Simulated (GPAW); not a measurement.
Records of electronic-structure calculations.

### HfGe2N4 monolayer in an electric field

The cell holds 7 atoms: 4 N, 2 Ge and 1 Hf. Cell: a = 3.115 Å, b = 3.115 Å, c = 21.451 Å, α = 90.0°, β = 90.0°, γ = 120.0°. Vacuum lies along c.

```xyz
7
Lattice="3.1146 0.0000 0.0000 -1.5573 2.6973 0.0000 0.0000 0.0000 21.4515" Properties=species:S:1:pos:R:3
N     0.0000    0.0000    7.0000
Ge    0.0000    1.7982    7.6084
N     0.0000    1.7982    9.4935
Hf    0.0000    0.0000   10.7257
N     0.0000    1.7982   11.9579
Ge    0.0000    1.7982   13.8431
N     0.0000    0.0000   14.4515
```

| Quantity | Value |
| --- | --- |
| method | GPAW, PAW setups; slab in vacuum (and 2 further levels or steps) |
| program | GPAW 26.7.0 |
| settings of one run | mode pw, cutoff 500 eV, PBE, k mesh (12, 12), fermi-dirac smearing, smearing width 0.05 eV, nbands 200, dipole on, probe 4.8 Å, vac 7 Å |
| cost | 9 runs, 31 min in all on 1 thread of INTEL XEON PLATINUM 8581C at 2.30GHz (Emerald Rapids), shared host (the runs of this entry) |
| notes | The layer’s cell and atoms come from the relaxation; spin-orbit coupling and temperature are left out. |
| work function, upper and lower face (Fermi level placed in the gap by the smearing) | 6.009 and 6.003 eV |
| ionisation energy from the upper face (highest filled level on the mesh) | 6.89 eV |
| electron affinity from the upper face (lowest empty Kohn-Sham level on the mesh) | 5.19 eV |
| dipole along the normal | 9.7e-4 e Å, near the numerical noise |
| induced dipole per field | 0.391 e Å per V/Å |
| out-of-plane polarisability per area, α/(ε0 A) | 8.42 Å |

The field induces 0.391 e Å per V/Å, a polarisable thickness α/(ε0 A) of 8.42 Å beside 7.45 Å between the outermost nuclei. A perfect conductor would give the distance between its two image planes; a dielectric of thickness t gives t(1 - 1/ε). The levels nearest the Fermi level on the mesh lie 1.69 eV apart, so the slab is gapped there: the smearing puts the Fermi level inside the gap, and from either face the ionisation energy is the work function plus 0.88 eV. Both are Kohn-Sham levels on the mesh, and semilocal gaps are too small, so the affinity tends to come out too large and the ionisation energy too small.

[Logs are printed without paths, hosts, clocks, repeated set-up lines and the standing remarks that a program may print on its own settings, such as how far it seeks lower states.]

[Hosts, paths, dates, database ids (printed as entryN), source tags and the programs' standing remarks are cut or masked in the printed files.]
